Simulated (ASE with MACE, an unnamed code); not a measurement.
# Which site? a vacancy of Ta in Σ13 (510)[001] symmetric tilt boundary in Ta (60 atoms)

Aim: make a vacancy of Ta at several sites of Σ13 (510)[001] symmetric tilt boundary in Ta (60 atoms), relax each, and compare their energies.

Calculated with the unnamed code; Kohn-Sham DFT, PBE, PAW (set soft_2), plane waves.

### 1. Starting point

The cell holds 60 atoms: 60 Ta. Its edges and angles: a = 6.640 Å, b = 8.626 Å, c = 20.089 Å, α = 90.0°, β = 90.0°, γ = 101.1°. It derives from Ta. Two grains of Ta, one the mirror image of the other in the boundary plane, two boundaries a cell; of 5 trial joints (lateral shifts, openings, close atoms taken out) the lowest after a short relaxation with the MACE-MP-0b2 potential was kept (shift [0, 0] of the surface cell, opening 0.00 Å, one of each pair under 1.73 Å removed), then its atoms and the cell's length along the normal were relaxed with that potential. Lattice constants are starting values near those of PBE. Regions: lower grain, 34 atoms (34 Ta); upper grain, 26 atoms (26 Ta).

What the set-up can't give: The levels lack spin–orbit coupling, which is large for the heavy elements here.

### 2. Single point at the start

The forces at the start show how far the geometry lies from a minimum of this functional.

The input, input.yaml:

```yaml
crystal:
  lattice:
    - [6.64, 0.0, 0.0]
    - [-1.66, 8.46437, 0.0]
    - [0.0, 0.0, 20.08892]
  atoms:
    - { symbol: Ta, position: [0.09243, 0.36972, 9.0e-05] }
    - { symbol: Ta, position: [0.19329, 0.77318, 0.00238] }
    - { symbol: Ta, position: [0.28597, 0.14389, 0.0681] }
    - { symbol: Ta, position: [0.38644, 0.54576, 0.08495] }
    - { symbol: Ta, position: [0.47643, 0.90571, 0.11828] }
    - { symbol: Ta, position: [0.078, 0.31199, 0.15548] }
    - { symbol: Ta, position: [0.17241, 0.68963, 0.18466] }
    - { symbol: Ta, position: [0.26866, 0.07466, 0.21718] }
    - { symbol: Ta, position: [0.36538, 0.46154, 0.25] }
    - { symbol: Ta, position: [0.4621, 0.84842, 0.28282] }
    - { symbol: Ta, position: [0.05836, 0.23345, 0.31534] }
    - { symbol: Ta, position: [0.15277, 0.61109, 0.34452] }
    - { symbol: Ta, position: [0.25434, 0.01737, 0.38172] }
    - { symbol: Ta, position: [0.34433, 0.37732, 0.41505] }
    - { symbol: Ta, position: [0.4448, 0.77918, 0.4319] }
    - { symbol: Ta, position: [0.03748, 0.1499, 0.49762] }
    - { symbol: Ta, position: [0.13834, 0.55336, 0.49991] }
    - { symbol: Ta, position: [0.28636, 0.14543, 0.9311] }
    - { symbol: Ta, position: [0.38725, 0.54901, 0.91625] }
    - { symbol: Ta, position: [0.47654, 0.90614, 0.88209] }
    - { symbol: Ta, position: [0.07865, 0.31459, 0.84467] }
    - { symbol: Ta, position: [0.17255, 0.69022, 0.81512] }
    - { symbol: Ta, position: [0.2688, 0.07519, 0.7829] }
    - { symbol: Ta, position: [0.36538, 0.46154, 0.75] }
    - { symbol: Ta, position: [0.46197, 0.84789, 0.7171] }
    - { symbol: Ta, position: [0.05821, 0.23286, 0.68488] }
    - { symbol: Ta, position: [0.15212, 0.60848, 0.65533] }
    - { symbol: Ta, position: [0.25423, 0.01694, 0.61791] }
    - { symbol: Ta, position: [0.34352, 0.37407, 0.58375] }
    - { symbol: Ta, position: [0.44441, 0.77765, 0.5689] }
    - { symbol: Ta, position: [0.59243, 0.36972, 9.0e-05] }
    - { symbol: Ta, position: [0.69329, 0.77318, 0.00238] }
    - { symbol: Ta, position: [0.78597, 0.14389, 0.0681] }
    - { symbol: Ta, position: [0.88644, 0.54576, 0.08495] }
    - { symbol: Ta, position: [0.97643, 0.90571, 0.11828] }
    - { symbol: Ta, position: [0.578, 0.31199, 0.15548] }
    - { symbol: Ta, position: [0.67241, 0.68963, 0.18466] }
    - { symbol: Ta, position: [0.76867, 0.07466, 0.21718] }
    - { symbol: Ta, position: [0.86538, 0.46154, 0.25] }
    - { symbol: Ta, position: [0.9621, 0.84842, 0.28282] }
    - { symbol: Ta, position: [0.55836, 0.23345, 0.31534] }
    - { symbol: Ta, position: [0.65277, 0.61109, 0.34452] }
    - { symbol: Ta, position: [0.75434, 0.01737, 0.38172] }
    - { symbol: Ta, position: [0.84433, 0.37732, 0.41505] }
    - { symbol: Ta, position: [0.9448, 0.77918, 0.4319] }
    - { symbol: Ta, position: [0.53748, 0.1499, 0.49762] }
    - { symbol: Ta, position: [0.63834, 0.55336, 0.49991] }
    - { symbol: Ta, position: [0.78636, 0.14543, 0.9311] }
    - { symbol: Ta, position: [0.88725, 0.54901, 0.91625] }
    - { symbol: Ta, position: [0.97654, 0.90614, 0.88209] }
    - { symbol: Ta, position: [0.57865, 0.31459, 0.84467] }
    - { symbol: Ta, position: [0.67255, 0.69022, 0.81512] }
    - { symbol: Ta, position: [0.7688, 0.07519, 0.7829] }
    - { symbol: Ta, position: [0.86538, 0.46154, 0.75] }
    - { symbol: Ta, position: [0.96197, 0.84789, 0.7171] }
    - { symbol: Ta, position: [0.55822, 0.23286, 0.68488] }
    - { symbol: Ta, position: [0.65212, 0.60848, 0.65533] }
    - { symbol: Ta, position: [0.75423, 0.01694, 0.61791] }
    - { symbol: Ta, position: [0.84352, 0.37407, 0.58375] }
    - { symbol: Ta, position: [0.94441, 0.77765, 0.5689] }
kpoints:
  mp_grid: { grid: [2, 2, 1] }
hamiltonian:
  xc: pbe
scf:
  occupations: { method: fermi_dirac, width: 0.1 }
output:
  forces: true
```

Started as:

```console
$ dft run input.yaml --threads 6 --pin off --max-ram 102400MiB --backend cuda --events-out ev --progress --plain --runs-dir out
```

Numbers of over 12 decimals in the logs are rounded to 6 here.

The program printed:

```text
Warning: the atoms were moved onto the symmetric positions of the space group found under crystal.symmetry.tolerance 1.0e-5 (fractional; no operation is sought that the atoms, as they stand in a round, miss by more than twice it, and no atom is moved by as much as it), and the run uses the moved positions. [...]
Engine: dft, x86_64-unknown-linux-gnu
Pseudopotentials: kind: paw
Pseudopotential: Ta, paw, valence charge 13, recommended cutoff 420 eV (normal), Ta.paw
[... 5 lines on functional and potentials left out ...]
device memory: the entry about to start is reckoned to put 14.5 GiB on a device that reports 66.4 GiB free
GPU FFT provider: cuFFT
GPU libraries: cuBLAS 13.8.2, cuFFT 12.4.0, cuSOLVER 12.3.4
Crystal: 60 atoms, lattice volume = 1129.066 Å³
Basis set: ecut = 420 eV, 22093 PW (Γ), exchange–correlation on 90×120×270 points (8 copies of the dense FFT grid, shifted against one another)
Bands: 468, of which v1, the nominal top of the filled ones, is band 390 counted from 1 (389 counted from 0)
Symmetry: 4 space group operations
Space group: C2/m (ITA 12), of the structure as read, at distance tolerance 1.0e-4 Å
k-points: 4
[... 3 lines on functional and potentials left out ...]
Initial density: superposition of atomic densities (neutral atoms: chi_scale 0, normalization atom), corrected by the library's trained network
Initial wavefunctions: pseudopotential atomic-orbital guess
GPU buffer pool allocated for 364500 grid points (all kernels)
GPU transforms: local potential and band sums: pruned to the plane-wave sphere, on 45×60×135
Functional: x = pbe(κ = 0.804, μ = 0.219515), c = pbe(β = 0.066725)
SCF iter   1: F=—  HF=-595927.531763 eV  |F-HF|=—  |Δ(HF+E_count)|=         —  Δρ=5.26e-3  dr2=1.25e0  ethr=1.77e-3  ⟨swp⟩=8.0  Hψ=8209  notcnv=0  defer=2
preconditioner: auto → Kerker (q_TF=auto, 2.565 Å⁻¹)  [metal: Δε(μ)=0.008 eV  Ē_g=3.893 eV  σ=0.100 eV  W_gap=0.02  n_scr=322 (ndim 8)  ℏωp=19.1 eV  f_vac=0.000  D(μ)=76.75/eV (n_scr^D=820)]
SCF iter   2: F=—  HF=-595927.458682 eV  |F-HF|=—  |Δ(HF+E_count)|=   7.31e-2  Δρ=2.81e-3  dr2=3.33e-1  ethr=1.60e-4  ⟨swp⟩=1.5  Hψ=2260  notcnv=0  defer=8
SCF iter   3: F=—  HF=-595927.436326 eV  |F-HF|=—  |Δ(HF+E_count)|=   2.24e-2  Δρ=5.04e-4  dr2=3.65e-3  ethr=4.27e-5  ⟨swp⟩=2.0  Hψ=2112  notcnv=0  defer=8
SCF iter   4: F=—  HF=-595927.432185 eV  |F-HF|=—  |Δ(HF+E_count)|=   4.14e-3  Δρ=1.87e-4  dr2=5.68e-4  ethr=4.68e-7  ⟨swp⟩=2.0  Hψ=2490  notcnv=0  defer=8
SCF iter   5: F=—  HF=-595927.432067 eV  |F-HF|=—  |Δ(HF+E_count)|=   1.18e-4  Δρ=3.22e-5  dr2=2.62e-5  ethr=7.28e-8  ⟨swp⟩=2.0  Hψ=2451  notcnv=0  defer=8
SCF iter   6: F=—  HF=-595927.436626 eV  |F-HF|=—  |Δ(HF+E_count)|=   4.56e-3  Δρ=8.43e-6  dr2=1.55e-6  ethr=3.35e-9  ⟨swp⟩=2.0  Hψ=2537  notcnv=0  defer=8
SCF iter   7: F=-595927.436626 eV  HF=-595927.436626 eV  |F-HF|=3.33e-8  |Δ(HF+E_count)|=   1.86e-7  Δρ=2.12e-6  dr2=7.59e-8  ethr=1.28e-11  ⟨swp⟩=3.0  Hψ=6902  notcnv=0
SCF 1 converged in 7 iterations: F = -595927.436626 eV  dr2 = 7.59e-8
  greatest PAW one-centre occupation: 1.000 electrons in one spin orbital (limit 2), on the Ta atom at site 59 (counted from 0), in its partial waves of l = 0
SCF converged after 7 iterations
Free energy (F): -595927.436626 eV
Harris-Foulkes:  -595927.436626 eV  (|F-HF|=3.33e-8)
Internal energy: -595924.913361 eV  (E = F + TS)
E sigma→0 (E₀):  -595926.174994 eV
Entropy (-TS):   -2.523264 eV (-42.054 meV/atom)
Fermi energy:    17.822396 eV
--- Per-component energies (eV) ---
  E_band       = -6937.842503
  E_kinetic    = 21910.986378
  E_local      = -35820.592708  (includes V_loc(G=0)·N_el)
  E_nonlocal   = 882.813916
  E_hartree    = 12537.275184
  E_xc         = -13087.215452
  E_vxc        = -12215.791954  (∫ρ·V_xc dr)
  E_paw        = -503791.959125  (= ΣΔE_a)
  E_vpaw       = -6769.811481  (= ΣTr[D̂ρ^β])
  E_aug_tail   = 0.008898  (compensation charges beyond the density's cutoff)
  E_ewald      = -78556.230453
  E_smearing   = -2.523264  (= −TS)
  E_closure    = 0.000000  (closes the sum)
  Σ components = -595927.436626   (vs F -595927.436626, Δ=0.00e0)
--- Forces (eV/Å), atoms counted from 1 ---
  atom   1  Ta     0.00396718     0.19871465    -0.03441879
  atom   2  Ta    -0.06688186    -0.28028911    -0.15905684
  atom   3  Ta     0.02634244    -0.41903206    -0.37644339
  atom   4  Ta    -0.02494494     0.10177526    -0.14357237
  atom   5  Ta     0.02569088     0.34250258    -0.00639623
  atom   6  Ta    -0.02702728    -0.09129430     0.06749442
  atom   7  Ta    -0.01003954     0.19461541    -0.11213749
  atom   8  Ta    -0.02589268    -0.03059501    -0.00942230
  atom   9  Ta     0.00000000    -0.00000000     0.00000000
  atom  10  Ta     0.02589268     0.03059501     0.00942230
  atom  11  Ta     0.01003954    -0.19461541     0.11213749
  atom  12  Ta     0.02702728     0.09129430    -0.06749442
  atom  13  Ta    -0.02569088    -0.34250258     0.00639623
  atom  14  Ta     0.02494494    -0.10177526     0.14357237
[...]
atom  59  Ta     0.02683714    -0.08951309    -0.16362259
  atom  60  Ta    -0.02598978     0.38703445    -0.41706051
  max |Σ_I F_I| component: 4.44e-16 eV/Å
```

Run time: 4.6 s. Hardware: 1 × NVIDIA H100 80GB HBM3 with 6 threads of AMD EPYC 7R13 (Zen 3), shared host; peak memory 1.2 GiB.

That memory is the host's; the program planned 14.5 GiB on the GPU.

The program notes that positions were snapped to a detected symmetry.

The r.m.s. force at the start is 0.17 eV/Å.

### 3. Relaxation

With the cell held, the atoms are moved downhill towards a nearby minimum.

The input, input.yaml:

```yaml
crystal:
  lattice:
    - [6.64, 0.0, 0.0]
    - [-1.66, 8.46437, 0.0]
    - [0.0, 0.0, 20.08892]
  atoms:
    [... the 60 atom lines of step 2 ...]
kpoints:
  mp_grid: { grid: [2, 2, 1] }
hamiltonian:
  xc: pbe
scf:
  occupations: { method: fermi_dirac, width: 0.1 }
output:
  forces: true
relax:
  f_tol: 0.05
  max_steps: 150
```

The program printed:

```text
[...]
GPU FFT provider: cuFFT
GPU libraries: cuBLAS 13.8.2, cuFFT 12.4.0, cuSOLVER 12.3.4
Crystal: 60 atoms, lattice volume = 1129.066 Å³
Basis set: ecut = 420 eV, 22093 PW (Γ), exchange–correlation on 90×120×270 points (8 copies of the dense FFT grid, shifted against one another)
Bands: 468, of which v1, the nominal top of the filled ones, is band 390 counted from 1 (389 counted from 0)
Symmetry: 4 space group operations
[...]
k-points: 4
[...]
GPU buffer pool allocated for 364500 grid points (all kernels)
[...]
SCF iter   1: F=—  HF=-595927.531763 eV  |F-HF|=—  |Δ(HF+E_count)|=         —  Δρ=5.26e-3  dr2=1.25e0  ethr=1.77e-3  ⟨swp⟩=8.0  Hψ=8209  notcnv=0  defer=2
[...]
SCF iter   6: F=-595927.436625 eV  HF=-595927.436626 eV  |F-HF|=6.18e-7  |Δ(HF+E_count)|=   2.25e-6  Δρ=8.46e-6  dr2=1.56e-6  ethr=3.35e-9  ⟨swp⟩=3.0  Hψ=4097  notcnv=0
SCF 1 converged in 6 iterations: F = -595927.436625 eV  dr2 = 1.56e-6
[...]
relax step   1: F+E_penalty+E_count = -595927.43662550 eV  Δ(F+E_penalty+E_count) = +0.000e0 eV  max|allowed force component| = 4.190e-1 eV/Å  Δτ_max = 0.0000 Å  (6 SCF iters, dr2 threshold 6.25e-5 eV, accepted)
[...]
relax step   2: F+E_penalty+E_count = -595926.72686026 eV  Δ(F+E_penalty+E_count) = +7.098e-1 eV  max|allowed force component| = 8.609e-1 eV/Å  Δτ_max = 0.1438 Å  (6 SCF iters, dr2 threshold 1.10e-5 eV, rejected (line search))
[...]
relax step   3: F+E_penalty+E_count = -595927.70589454 eV  Δ(F+E_penalty+E_count) = -2.693e-1 eV  max|allowed force component| = 1.412e-1 eV/Å  Δτ_max = 0.0700 Å  (7 SCF iters, accepted)
[...]
relax step   4: F+E_penalty+E_count = -595927.71889155 eV  Δ(F+E_penalty+E_count) = -1.300e-2 eV  max|allowed force component| = 3.139e-2 eV/Å  Δτ_max = 0.0319 Å  (6 SCF iters, accepted)
SCF converged after 6 iterations
Free energy (F): -595927.718892 eV
[...]
Internal energy: -595925.252334 eV  (E = F + TS)
E sigma→0 (E₀):  -595926.485613 eV
Entropy (-TS):   -2.466558 eV (-41.109 meV/atom)
Fermi energy:    17.820865 eV
[...]
--- Forces (eV/Å), atoms counted from 1 ---
  atom   1  Ta     0.00005371     0.00615888    -0.00033368
  atom   2  Ta    -0.00572267     0.01932344     0.01255989
  atom   3  Ta     0.00332599     0.00010176    -0.00332812
  atom   4  Ta    -0.00082770     0.01798084     0.01507130
  atom   5  Ta     0.00586829    -0.01259279    -0.02937041
  atom   6  Ta    -0.00000615    -0.00265153     0.03138746
  atom   7  Ta     0.00212201     0.00130462    -0.01826680
  atom   8  Ta    -0.00335696    -0.00549583     0.01921724
  atom   9  Ta     0.00000000     0.00000000     0.00000000
  atom  10  Ta     0.00335696     0.00549583    -0.01921724
  atom  11  Ta    -0.00212201    -0.00130462     0.01826680
  atom  12  Ta     0.00000615     0.00265153    -0.03138746
  atom  13  Ta    -0.00586829     0.01259279     0.02937041
  atom  14  Ta     0.00082770    -0.01798084    -0.01507130
[...]
atom  59  Ta    -0.00101992    -0.00705902     0.01619267
  atom  60  Ta    -0.00080892     0.01384137     0.00760408
  max |Σ_I F_I| component: 8.67e-18 eV/Å
--- Relaxed structure (4 steps of the walk, 3 accepted, 0 SCFs on fresh bases) ---
  F+E_penalty+E_count = -595927.71889155 eV   max|allowed force component| = 3.139e-2 eV/Å
  atoms:
    - { symbol: Ta, position: [0.090598, 0.369294, 1.3372862379323364e-5] }
    - { symbol: Ta, position: [0.187091, 0.764552, -1.1680242894575669e-5] }
    - { symbol: Ta, position: [0.283214, 0.136049, 0.066210] }
    - { symbol: Ta, position: [0.384266, 0.547020, 0.083772] }
[...]
- { symbol: Ta, position: [0.946900, 0.784713, 0.566688] }
```

Elapsed: 11 s, on 1 × NVIDIA H100 80GB HBM3 with 6 threads; peak memory 1.3 GiB; 14 s of CPU time.

That memory is the host's; the program planned 14.5 GiB on the GPU.

The relaxation converged after 4 steps, 0.282 eV below its start, with a largest force component of 0.031 eV/Å.

[end of part 1 of 2]

[Logs are printed without paths, hosts, clocks, repeated set-up lines and the standing remarks that a program may print on its own settings, such as how far it seeks lower states.]

[Hosts, paths, dates, database ids (printed as entryN), source tags and the programs' standing remarks are cut or masked in the printed files.]
